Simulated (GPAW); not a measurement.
Records of electronic-structure calculations.

```xyz
16
Lattice="9.000 0.000 0.000 0.000 9.000 0.000 0.000 0.000 33.713" Properties=species:S:1:pos:R:3 subject="Settings that the conductance of CO in line between two Re chains needs" method="GPAW LCAO, PAW setups; Landauer transmission from Green's functions with principal layers (ASE), zero bias (and 1 further level or step)" program="GPAW 26.7.0" settings_of_one_run="szp(dzp) basis, PBE, grid spacing 0.18 Å, smearing width 0.1 eV, energies (-2, 2, 0.05) eV, broadening 0.0001 eV, 1×1×3 SCF mesh, 10 k-points along the leads, period 11.25 Å, temperature 500 K, bias (0.1, 0.2, 0.5, 1, 1.5, 2) V" cost="17 runs, 40 min in all on 1 thread of Arm Neoverse V2, shared host (the runs of this entry)" notes="This run has no spin polarisation, although Re can carry a moment. The geometry was built from estimated bond lengths and not relaxed, so the numbers describe this model structure. The run had no spin polarisation, so a magnetic state, which chains and small molecules with open shells often have, wasn’t tested. Spin-orbit coupling is left out, which matters for the heavy atoms here. The currents use the zero-bias T(E) throughout, which holds only while the bias is small against the distance to the nearest feature." conductance_at_the_base_settings="1.78 G₀" range_over_the_grid_spacing_0p14_to_0p3_a="1.78 to 1.78 G₀" range_over_the_periods_in_a_principal_layer_3_to_6="1.78 to 1.80 G₀" range_over_the_density_threshold_1p0e_6_to_0p1="1.78 to 1.78 G₀" range_over_the_smearing_0p01_to_0p4_ev="1.74 to 1.78 G₀"
Re    4.500    4.500    1.125
Re    4.500    4.500    3.375
Re    4.500    4.500    5.625
Re    4.500    4.500    7.875
Re    4.500    4.500   10.125
Re    4.500    4.500   12.375
Re    4.500    4.500   14.625
C     4.500    4.500   16.331
O     4.500    4.500   17.491
Re    4.500    4.500   19.088
Re    4.500    4.500   21.338
Re    4.500    4.500   23.588
Re    4.500    4.500   25.838
Re    4.500    4.500   28.088
Re    4.500    4.500   30.338
Re    4.500    4.500   32.588
```

[Logs are printed without paths, hosts, clocks, repeated set-up lines and the standing remarks that a program may print on its own settings, such as how far it seeks lower states.]

[Hosts, paths, dates, database ids (printed as entryN), source tags and the programs' standing remarks are cut or masked in the printed files.]
